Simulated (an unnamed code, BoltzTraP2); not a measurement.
# Na3SeI (invented, antiperovskite type): band edges, effective masses and transport

Wanted: the gap, valleys, effective masses and constant-relaxation-time transport of Na3SeI (invented, antiperovskite type).

Calculated with the unnamed code; DFT LDA, scalar-relativistic, plane waves, PAW.

## (1) The starting structure

It takes space group Pm-3m (No. 221, cubic). The conventional cell has a = 6.000 Å, b = 6.000 Å, c = 6.000 Å, α = 90.00°, β = 90.00°, γ = 90.00°. Nearest to I lie 12 Na at 4.24 Å. Se has 6 Na at 3.00 Å nearest. Na has 2 Se at 3.00 Å nearest. Farther neighbours and most contacts between anions are not listed.

## (2) A first look on a coarse mesh

A coarse mesh with broad smearing shows cheaply whether there is a gap and how far the cell is from rest. The later settings follow from it.

The input, input.yaml:

```yaml
crystal:
  lattice:
    - [6.0, 0.0, 0.0]
    - [0.0, 6.0, 0.0]
    - [0.0, 0.0, 6.0]
  atoms:
    - { symbol: I, position: [0.0, 0.0, 0.0] }
    - { symbol: Se, position: [0.5, 0.5, 0.5] }
    - { symbol: Na, position: [0.5, 0.5, 0.0] }
    - { symbol: Na, position: [0.5, 0.0, 0.5] }
    - { symbol: Na, position: [0.0, 0.5, 0.5] }
kpoints:
  mp_grid: { grid: [4, 4, 4] }
hamiltonian:
  xc: lda
scf:
  occupations: { method: gaussian, width: 0.1 }
output:
  forces: true
  stress: true
  eigenvalues: true
```

On the command line:

```sh
$ dft run input.yaml --threads 4 --pin off --max-ram 9216MiB --backend cpu --events-out ev --progress --plain --runs-dir out
```

Numbers of over 12 decimals in the logs are rounded to 6 here.

The program printed:

```text
Engine: dft, x86_64-unknown-linux-gnu
Pseudopotentials: kind: paw
Pseudopotential: I, paw, valence charge 17, recommended cutoff 420 eV (normal), I.paw
Pseudopotential: Se, paw, valence charge 16, recommended cutoff 420 eV (normal), Se.paw
Pseudopotential: Na, paw, valence charge 9, recommended cutoff 420 eV (normal), Na.paw
Functional definition: SPW92
  exchange = slater_x
  correlation = pw_c
Crystal: 5 atoms, lattice volume = 216.000 Å³
Basis set: ecut = 420 eV, 4169 PW (Γ)
Bands: 36, of which v1, the nominal top of the filled ones, is band 30 counted from 1 (29 counted from 0)
Symmetry: 48 space group operations
Space group: Pm-3m (ITA 221), of the structure as read, at distance tolerance 6.0e-5 Å
k-points: 10 of 64
Non-local potential: I, projectors of the file, l = 0: 2, l = 1: 2, l = 2: 2, l = 3: 2
Non-local potential: Se, projectors of the file, l = 0: 2, l = 1: 2, l = 2: 3, l = 3: 1
Non-local potential: Na, projectors of the file, l = 0: 3, l = 1: 2, l = 2: 1
PAW form: soft (Blöchl's): semilocal exchange-correlation on the pseudo side does not see the compensation charge
PAW frozen core: I, regenerated for the run's functional, and the local potential with it (the file was generated under x = pbe(κ = 0.804, μ = 0.219515), c = pbe(β = 0.066725))
PAW frozen core: Se, regenerated for the run's functional, and the local potential with it (the file was generated under x = pbe(κ = 0.804, μ = 0.219515), c = pbe(β = 0.066725))
PAW frozen core: Na, regenerated for the run's functional, and the local potential with it (the file was generated under x = pbe(κ = 0.804, μ = 0.219515), c = pbe(β = 0.066725))
PAW one-centre angular grid: I, 590 points (default); XC on 64 Gauss nodes
PAW one-centre angular grid: Se, 590 points (default); XC on 64 Gauss nodes
PAW one-centre angular grid: Na, 110 points (default); XC on 64 Gauss nodes
Initial density: superposition of atomic densities (neutral atoms: chi_scale 0, normalization atom), corrected by the library's trained network
Initial wavefunctions: pseudopotential atomic-orbital guess
Functional: x = slater, c = lda
SCF iter   1: F=—  HF=-17143.299365 eV  |F-HF|=—  |Δ(HF+E_count)|=         —  Δρ=5.10e-3  dr2=2.84e-2  ethr=1.77e-3  ⟨swp⟩=7.4  Hψ=1634  notcnv=0
preconditioner: auto → Resta (q_TF=auto, 2.204 Å⁻¹)  ε∞=2.6  [insulator: Δε(μ)=1.789 eV  Ē_g=7.906 eV  σ=0.100 eV  W_gap=1.00  n_scr=32 (ndim 8)  ℏωp=10.1 eV  f_vac=0.311  D(μ)=0.00/eV (n_scr^D=0)  ε∞_Penn≈2.6]
SCF iter   2: F=—  HF=-17143.285477 eV  |F-HF|=—  |Δ(HF+E_count)|=   1.39e-2  Δρ=1.58e-3  dr2=2.72e-3  ethr=4.73e-5  ⟨swp⟩=2.0  Hψ=744  notcnv=0
SCF iter   3: F=—  HF=-17143.284909 eV  |F-HF|=—  |Δ(HF+E_count)|=   5.68e-4  Δρ=5.80e-4  dr2=5.24e-4  ethr=4.53e-6  ⟨swp⟩=2.0  Hψ=515  notcnv=0
SCF iter   4: F=—  HF=-17143.284869 eV  |F-HF|=—  |Δ(HF+E_count)|=   4.01e-5  Δρ=1.07e-4  dr2=5.98e-5  ethr=8.73e-7  ⟨swp⟩=2.0  Hψ=607  notcnv=0
SCF iter   5: F=—  HF=-17143.284825 eV  |F-HF|=—  |Δ(HF+E_count)|=   4.42e-5  Δρ=3.64e-5  dr2=3.06e-6  ethr=9.97e-8  ⟨swp⟩=2.0  Hψ=613  notcnv=0
SCF iter   6: F=—  HF=-17143.284826 eV  |F-HF|=—  |Δ(HF+E_count)|=   7.87e-7  Δρ=9.94e-6  dr2=2.31e-7  ethr=5.11e-9  ⟨swp⟩=2.0  Hψ=506  notcnv=0
SCF iter   7: F=-17143.284826 eV  HF=-17143.284826 eV  |F-HF|=3.73e-9  |Δ(HF+E_count)|=   8.39e-8  Δρ=1.73e-6  dr2=1.13e-8  ethr=1.67e-10  ⟨swp⟩=9.3  Hψ=1546  notcnv=0
SCF 1 converged in 7 iterations: F = -17143.284826 eV  dr2 = 1.13e-8
  greatest PAW one-centre occupation: 1.000 electrons in one spin orbital (limit 2), on the Se atom at site 1 (counted from 0), in its partial waves of l = 2
SCF converged after 7 iterations
Free energy (F): -17143.284826 eV
Harris-Foulkes:  -17143.284826 eV  (|F-HF|=3.73e-9)
Internal energy: -17143.284826 eV  (E = F + TS)
E sigma→0 (E₀):  -17143.284826 eV
Fermi energy:    1.143127 eV
--- Per-component energies (eV) ---
  E_band       = -1635.125912
  E_kinetic    = 666.967548
  E_local      = -9997.914432  (includes V_loc(G=0)·N_el)
  E_nonlocal   = -325.810784
  E_hartree    = 4361.153990
  E_xc         = -342.544972
  E_vxc        = -372.487343  (∫ρ·V_xc dr)
  E_paw        = -7221.315196  (= ΣΔE_a)
  E_vpaw       = -328.186860  (= ΣTr[D̂ρ^β])
  E_aug_tail   = -0.000592  (compensation charges beyond the density's cutoff)
  E_ewald      = -4287.241635
  E_core_change = 3.421247  (= ΣΔE_core)
  E_smearing   = -0.000000  (= −TS)
  E_closure    = -0.000000  (closes the sum)
  Σ components = -17143.284826   (vs F -17143.284826, Δ=0.00e0)
--- Forces (eV/Å), atoms counted from 1 ---
  atom   1  I     -0.00000000     0.00000000     0.00000000
  atom   2  Se     0.00000000    -0.00000000    -0.00000000
  atom   3  Na     0.00000000    -0.00000000    -0.00000000
  atom   4  Na     0.00000000    -0.00000000     0.00000000
  atom   5  Na     0.00000000    -0.00000000     0.00000000
  max |Σ_I F_I| component: 8.34e-29 eV/Å
--- Stress (GPa, compression-positive) ---
       -3.323833      -0.000000       0.000000
       -0.000000      -3.323833       0.000000
        0.000000       0.000000      -3.323833
  P = ⅓ Tr σ = -3.3238 GPa (-33.238 kbar)
--- Band table (eV; the first three rows and the last of 10) ---
  k-point 0: bands = [... 26 lower, -0.5434, 0.2673, 0.2673, 0.2673, 2.0127, 4.2897, 4.2897, 7.1408, ... 2 higher]
  k-point 1: bands = [... 26 lower, -0.4739, -0.1004, 0.1967, 0.1967, 2.7165, 4.5529, 4.6030, 6.6117, ... 2 higher]
  k-point 2: bands = [... 26 lower, -0.3835, -0.3715, 0.1046, 0.1046, 3.8360, 4.0977, 5.3276, 5.3419, ... 2 higher]
  k-point 9: bands = [... 26 lower, -0.6325, -0.2655, -0.2655, -0.2655, 5.3656, 5.3656, 5.3656, 5.3696, ... 2 higher]
```

Wall time 0.57 s (4 threads of AMD EPYC 9R45, shared host); peak memory 0.58 GiB; 1.8 s of CPU time.

Numbers from this step:

| Item | Value |
| --- | --- |
| free energy | -17143.2848 eV |
| pressure | -3.324 GPa |
| energy per atom | -3428.6570 eV |
| volume per atom | 43.20 Å³ |
| VBM k | 0, 0, 0 |
| CBM k | 0, 0, 0 |
| gap on the ground-state mesh | 1.745 eV |
| direct gap on the ground-state mesh | 1.745 eV |

The cell starts stretched (-3.3 GPa), and the mesh shows a gap of 1.75 eV.

## (3) Relaxing the structure

Gaps and masses hang on the geometry, which is therefore relaxed at this level first.

input.yaml, the sections that differ from step 2:

```yaml
kpoints:
  mp_grid: { grid: [6, 6, 6] }
scf:
  occupations: { method: gaussian, width: 0.02 }
output:
  forces: true
  stress: true
  eigenvalues: true
  write_density: true
  write_potential: true
  elf: true
  volumetric_format: npy
relax:
  adjacent_minimum: "off"
  f_tol: 0.005
  max_steps: 80
  cell: { stress_tol: 0.05 }
# crystal, hamiltonian: as in step 2
```

The program printed:

```text
[...]
Crystal: 5 atoms, lattice volume = 216.000 Å³
Basis set: ecut = 420 eV, 4169 PW (Γ)
Bands: 36, of which v1, the nominal top of the filled ones, is band 30 counted from 1 (29 counted from 0)
Symmetry: 48 space group operations
[...]
k-points: 20 of 216
[...]
SCF iter   1: F=—  HF=-17143.299585 eV  |F-HF|=—  |Δ(HF+E_count)|=         —  Δρ=5.08e-3  dr2=2.83e-2  ethr=1.77e-3  ⟨swp⟩=8.1  Hψ=3043  notcnv=0
[...]
SCF iter   7: F=-17143.285226 eV  HF=-17143.285226 eV  |F-HF|=2.04e-9  |Δ(HF+E_count)|=   4.59e-8  Δρ=2.04e-6  dr2=1.45e-8  ethr=1.67e-10  ⟨swp⟩=13.6  Hψ=5118  notcnv=0
SCF 1 converged in 7 iterations: F = -17143.285226 eV  dr2 = 1.45e-8
[...]
relax step   1: F+E_penalty+E_count = -17143.28522622 eV  Δ(F+E_penalty+E_count) = +0.000e0 eV  max|allowed force component| = 5.124e-29 eV/Å  Δτ_max = 0.0000 Å  P = -3.324 GPa  Ω = 216.000 Å³  (7 SCF iters, dr2 threshold 1.00e-7 eV, accepted)
Crystal: 5 atoms, lattice volume = 196.993 Å³
Basis set: ecut = 420 eV, 3887 PW (Γ)
[...]
iter 1 solved again at ethr=1.30e-4 eV; its pass at ethr=3.10e-3 eV (dr2=7.80e-2 eV) is discarded
[...]
SCF iter   7: F=-17143.664870 eV  HF=-17143.664870 eV  |F-HF|=1.62e-9  |Δ(HF+E_count)|=   3.37e-6  Δρ=1.72e-5  dr2=4.44e-7  ethr=8.33e-10  ⟨swp⟩=10.1  Hψ=5462  notcnv=0
SCF 2 converged in 7 iterations: F = -17143.664870 eV  dr2 = 4.44e-7
relax step   2: F+E_penalty+E_count = -17143.66486976 eV  Δ(F+E_penalty+E_count) = -3.796e-1 eV  max|allowed force component| = 1.824e-29 eV/Å  Δτ_max = 0.0000 Å  P = -3.011 GPa  Ω = 196.993 Å³  energy of the carried Pulay correction = +1.098e-3 eV  (7 SCF iters, dr2 threshold 5.00e-7 eV, accepted)
Crystal: 5 atoms, lattice volume = 168.753 Å³
Basis set: ecut = 420 eV, 3287 PW (Γ)
[...]
SCF iter   7: F=-17144.105292 eV  HF=-17144.105292 eV  |F-HF|=9.62e-8  |Δ(HF+E_count)|=   2.79e-6  Δρ=6.97e-6  dr2=1.16e-7  ethr=8.33e-10  ⟨swp⟩=12.4  Hψ=6004  notcnv=0
SCF 3 converged in 7 iterations: F = -17144.105292 eV  dr2 = 1.16e-7
relax step   3: F+E_penalty+E_count = -17144.10529241 eV  Δ(F+E_penalty+E_count) = -4.404e-1 eV  max|allowed force component| = 3.131e-29 eV/Å  Δτ_max = 0.0000 Å  P = -1.745 GPa  Ω = 168.753 Å³  energy of the carried Pulay correction = +2.931e-3 eV  (7 SCF iters, dr2 threshold 5.00e-7 eV, accepted)
[...]
relax step   4: F+E_penalty+E_count = -17144.18302201 eV  Δ(F+E_penalty+E_count) = -7.773e-2 eV  max|allowed force component| = 1.792e-29 eV/Å  Δτ_max = 0.0000 Å  P = +1.231 GPa  Ω = 143.350 Å³  energy of the carried Pulay correction = +4.827e-3 eV  (7 SCF iters, dr2 threshold 5.00e-7 eV, accepted)
[...]
relax step   5: F+E_penalty+E_count = -17144.21031959 eV  Δ(F+E_penalty+E_count) = -2.730e-2 eV  max|allowed force component| = 8.417e-29 eV/Å  Δτ_max = 0.0000 Å  P = -0.206 GPa  Ω = 152.865 Å³  energy of the carried Pulay correction = +4.086e-3 eV  (7 SCF iters, dr2 threshold 5.00e-7 eV, accepted)
[...]
relax step   6: F+E_penalty+E_count = -17144.21144139 eV  Δ(F+E_penalty+E_count) = -1.122e-3 eV  max|allowed force component| = 5.416e-29 eV/Å  Δτ_max = 0.0000 Å  P = -0.018 GPa  Ω = 151.427 Å³  energy of the carried Pulay correction = +4.195e-3 eV  (6 SCF iters, dr2 threshold 1.06e-7 eV, accepted)
[...]
SCF iter   6: F=-17144.208204 eV  HF=-17144.208204 eV  |F-HF|=7.28e-12  |Δ(HF+E_count)|=  1.42e-10  Δρ=1.17e-7  dr2=1.94e-11  ethr=1.00e-12  ⟨swp⟩=6.8  Hψ=3342  notcnv=0
SCF 7 converged in 6 iterations: F = -17144.208204 eV  dr2 = 1.94e-11
relax step   7: F+E_penalty+E_count = -17144.20820359 eV  Δ(F+E_penalty+E_count) = +3.238e-3 eV  max|allowed force component| = 2.983e-29 eV/Å  Δτ_max = 0.0000 Å  P = -0.028 GPa  Ω = 151.427 Å³  stress off target by 2.78e-2 GPa  SCF on the basis re-selected at this cell (its energy is not comparable with the rows above)  (6 SCF iters)
basis re-selected at this cell: Δ(F+E_penalty+E_count) = +3.238e-3 eV, ΔP = -0.009 GPa vs the last step (what re-selecting the basis moved, of the pressure what is left beyond the Pulay correction that the steps carried, after the strain that the cell walked since its last selection, with what the two solves' SCF thresholds leave and, on support functions, any second-order correction that the steps lacked; it is no measure of the basis error at this ecutwfc). The dense FFT grid was sized anew with the basis: this SCF ran on 36×36×36 points, the steps before it on 45×45×45, so part of this shift can come from that change (see relax.cell in the input reference). [rest of the remark cut]
SCF converged after 6 iterations
Free energy (F): -17144.208204 eV
[...]
Internal energy: -17144.208204 eV  (E = F + TS)
E sigma→0 (E₀):  -17144.208204 eV
Fermi energy:    3.600876 eV
[...]
--- Stress (GPa, compression-positive) ---
       -0.027822       0.000000      -0.000000
        0.000000      -0.027822      -0.000000
       -0.000000      -0.000000      -0.027822
  P = ⅓ Tr σ = -0.0278 GPa (-0.278 kbar)
--- Band table (eV; the first three rows and the last of 20) ---
  k-point 0: bands = [... 26 lower, 1.1573, 2.4893, 2.4893, 2.4893, 4.7122, 6.6994, 6.6994, 9.6658, ... 2 higher]
  k-point 1: bands = [... 26 lower, 1.2148, 2.1477, 2.4162, 2.4162, 5.2296, 6.8373, 7.0675, 9.4608, ... 2 higher]
  k-point 2: bands = [... 26 lower, 1.3581, 1.6418, 2.2408, 2.2408, 6.2463, 7.2228, 7.6979, 9.2819, ... 2 higher]
  k-point 19: bands = [... 26 lower, 0.9710, 1.5315, 1.5315, 1.5315, 8.5028, 8.5028, 8.5028, 8.5916, ... 2 higher]
--- Relaxed structure (6 steps of the walk, 6 accepted, 1 SCFs on fresh bases) ---
  F+E_penalty+E_count = -17144.20820359 eV   max|allowed force component| = 2.983e-29 eV/Å   (the final SCF, on the basis selected at the relaxed cell)
  cell:  # Å, volume = 151.4274 Å³
    - [5.330093, 0, 0]
    - [0, 5.330093, 0]
    - [0, 0, 5.330093]
  atoms:
    - { symbol: I, position: [0, 0, 0] }
    - { symbol: Se, position: [0.5, 0.5, 0.500000] }
    - { symbol: Na, position: [0.5, 0.5, 0] }
    - { symbol: Na, position: [0.5, 0, 0.500000] }
    - { symbol: Na, position: [0, 0.5, 0.500000] }
```

Run time: 6.3 s. Hardware: 4 threads; peak memory 0.65 GiB.

Step by step:

| step | energy less that of the first step (eV) | largest force component (eV/Å) | pressure (GPa) | volume (Å³) |
| --- | --- | --- | --- | --- |
| 1 | 0.0000 | 0.0000 | -3.32 | 216.00 |
| 2 | -0.3796 | 0.0000 | -3.01 | 196.99 |
| 3 | -0.8201 | 0.0000 | -1.75 | 168.75 |
| 4 | -0.8978 | 0.0000 | 1.23 | 143.35 |
| 5 | -0.9251 | 0.0000 | -0.21 | 152.87 |
| 6 | -0.9262 | 0.0000 | -0.02 | 151.43 |
| 7* | -0.9230 | 0.0000 | -0.03 | 151.43 |

Relaxation steps marked * repeat the geometry before them on a plane-wave basis chosen anew for their cell, so energy and pressure can jump there.

Forces are held to the 48 operations that the run works with; a distortion that breaks them can't arise in this run.

| conventional cell, symmetrised | before | after | change |
| --- | --- | --- | --- |
| a (Å) | 6.000 | 5.330 | -11.2 % |
| b (Å) | 6.000 | 5.330 | -11.2 % |
| c (Å) | 6.000 | 5.330 | -11.2 % |
| volume (Å³/atom) | 43.20 | 30.29 | -29.9 % |

This step gave:

| Quantity | Value |
| --- | --- |
| free energy | -17144.2082 eV |
| pressure | -0.02782 GPa |
| energy per atom | -3428.8416 eV |
| volume per atom | 30.29 Å³ |
| gap on the ground-state mesh | 2.223 eV |
| direct gap on the ground-state mesh | 2.223 eV |

ELF in the ac plane at fractional y = 0.500, with atoms of Se and Na within 0.2 Å of it. It is the smooth field of the valence electrons, not physical close to the nuclei.

Ten even steps from '_' (0.01) to '@' (0.80), each cell a mean:
```
__________--##++****..________
____________--++==..__________
______..::::........::::______
______--**%%%%%%%%%%##++..____
--..__--%%@@@@@@@@@@@@##..__::
##**..::@@@@%%**##@@@@**..--##
--**--::@@@@**::--%%@@**..++++
++**::::@@@@##==++@@@@**..==**
**==__--@@@@@@@@@@@@@@##....++
..____--%%@@@@@@@@@@@@**..____
______::==++======++++--..____
____________......____________
__________..******==__________
__________==##--++##..________
```
Columns run along a (5.3 Å), rows up along c (5.3 Å). Atoms in or near the plane, at fractional coordinates: Se at (0.50, 0.50), Na at (0.50, 0.00), Na at (0.00, 0.50).

Electrostatic potential energy in the ac plane at fractional y = 0.500, with atoms of Se and Na within 0.2 Å of it. With pseudopotentials it is smooth inside the atoms' cores, unlike the true potential.

Ten even steps from '0' (-58 eV) to '9' (7 eV), each cell a mean:
```
999998401699999
999999867899999
999999999999999
999999999999999
889999777899998
368997677689984
028996788689960
048997787689972
689998666799987
999999988999999
999999999999999
999999988999999
999998634799999
999998200599999
```
Columns run along a (5.3 Å; values clipped at the 3rd and 97th percentile), rows up along c (5.3 Å). Atoms in or near the plane, at fractional coordinates: Se at (0.50, 0.50), Na at (0.50, 0.00), Na at (0.00, 0.50).

Valence density in the ac plane at fractional y = 0.500, with atoms of Se and Na within 0.2 Å of it. It is the smooth field of the valence electrons, not physical close to the nuclei.

Ten steps, logarithmic in the rise over the least value, from '0' (0 e/Å³) to '9' (27 e/Å³), each cell a mean:
```
000001587300000
000000233100000
000000010000000
000000111100000
100001233210001
641012576321025
862113799521148
862013698421137
420012344210013
000001122110000
000000011000000
000000111000000
000000465200000
000001688400000
```
Columns run along a (5.3 Å), rows up along c (5.3 Å). Atoms in or near the plane, at fractional coordinates: Se at (0.50, 0.50), Na at (0.50, 0.00), Na at (0.00, 0.50).

## (4) Relaxation

This relaxation starts from the cell in which the run before ended, with a plane-wave basis chosen for that cell.

input.yaml, the sections that differ from step 3:

```yaml
crystal:
  lattice:
    - [5.3300933489, 0.0, 0.0]
    - [0.0, 5.3300933489, 0.0]
    - [0.0, 0.0, 5.3300933489]
  atoms:
    - { symbol: I, position: [0.0, 0.0, 0.0] }
    - { symbol: Se, position: [0.5, 0.5, 0.5] }
    - { symbol: Na, position: [0.5, 0.5, 0.0] }
    - { symbol: Na, position: [0.5, 0.0, 0.5] }
    - { symbol: Na, position: [0.0, 0.5, 0.5] }
output:
  forces: true
  stress: true
  eigenvalues: true
# kpoints, hamiltonian, scf, relax: as in step 3
```

The program printed:

```text
[...]
Crystal: 5 atoms, lattice volume = 151.427 Å³
Basis set: ecut = 420 eV, 2945 PW (Γ)
Bands: 36, of which v1, the nominal top of the filled ones, is band 30 counted from 1 (29 counted from 0)
Symmetry: 48 space group operations
[...]
k-points: 20 of 216
[...]
--- Relaxed structure (1 steps of the walk, 1 accepted, 1 SCFs on fresh bases) ---
[...]
cell:  # Å, volume = 151.4274 Å³
    - [5.3300933489, 0.0, 0.0]
    - [0.0, 5.3300933489, 0.0]
    - [0.0, 0.0, 5.3300933489]
  atoms:
    - { symbol: I, position: [0.0, 0.0, 0.0] }
    - { symbol: Se, position: [0.5, 0.5, 0.5] }
    - { symbol: Na, position: [0.5, 0.5, 0.0] }
    - { symbol: Na, position: [0.5, 0.0, 0.5] }
    - { symbol: Na, position: [0.0, 0.5, 0.5] }
[key lines of the parts left out:]
SCF converged after 4 iterations
Free energy (F): -17144.208204 eV
Fermi energy:    3.600874 eV
P = ⅓ Tr σ = -0.0278 GPa (-0.278 kbar)
```

Wall time 1.4 s (4 threads); peak memory 0.56 GiB; 4.6 s of CPU time.

Little changed from the start: no atom moved by 0.005 Å and no cell edge by 0.1 %.

Numbers from this step:

- pressure: -0.02783 GPa

## (5) Tight relaxation

The runs that follow take small differences, which need a base closer to rest than an ordinary relaxation gives.

input.yaml: that of step 4 with these lines changed.

```diff
@@ -16,3 +16,3 @@
 scf:
-  occupations: { method: gaussian, width: 0.02 }
+  occupations: { method: fixed }
 output:
@@ -23,4 +23,4 @@
   adjacent_minimum: "off"
-  f_tol: 0.005
-  max_steps: 80
-  cell: { stress_tol: 0.05 }
+  f_tol: 0.001
+  max_steps: 60
+  cell: { stress_tol: 0.01 }
```

The program printed:

```text
[...]
Crystal: 5 atoms, lattice volume = 151.427 Å³
Basis set: ecut = 420 eV, 2945 PW (Γ)
Bands: 36, of which v1, the nominal top of the filled ones, is band 30 counted from 1 (29 counted from 0)
Symmetry: 48 space group operations
[...]
k-points: 20 of 216
[...]
--- Relaxed structure (3 steps of the walk, 3 accepted, 1 SCFs on fresh bases) ---
[...]
cell:  # Å, volume = 151.2186 Å³
    - [5.327642, 0, 0]
    - [0, 5.327642, 0]
    - [0, 0, 5.327642]
  atoms:
    - { symbol: I, position: [0, 0, 0] }
    - { symbol: Se, position: [0.5, 0.5, 0.5] }
    - { symbol: Na, position: [0.5, 0.5, 0] }
    - { symbol: Na, position: [0.5, 0, 0.5] }
    - { symbol: Na, position: [0, 0.5, 0.5] }
[key lines of the parts left out:]
SCF converged after 4 iterations
Free energy (F): -17144.208233 eV
Fermi energy:    2.500236 eV
P = ⅓ Tr σ = -0.0000 GPa (-0.000 kbar)
```

Wall time 2.4 s (4 threads); peak memory 0.55 GiB; 8.3 s of CPU time.

Little changed from the start: no atom moved by 0.005 Å and no cell edge by 0.1 %.

Numbers from this step:

```yaml
pressure: -3.38e-5 GPa
volume_per_atom: 30.24 Å³
gap_on_the_ground_state_mesh: 2.225 eV
direct_gap_on_the_ground_state_mesh: 2.225 eV
```

[end of part 1 of 3]

[Launcher and loader lines and one remark on files are left out of these logs.]

[Logs are printed without paths, hosts, clocks, repeated set-up lines and the standing remarks that a program may print on its own settings, such as how far it seeks lower states.]

[Hosts, paths, dates, database ids (printed as entryN), source tags and the programs' standing remarks are cut or masked in the printed files.]
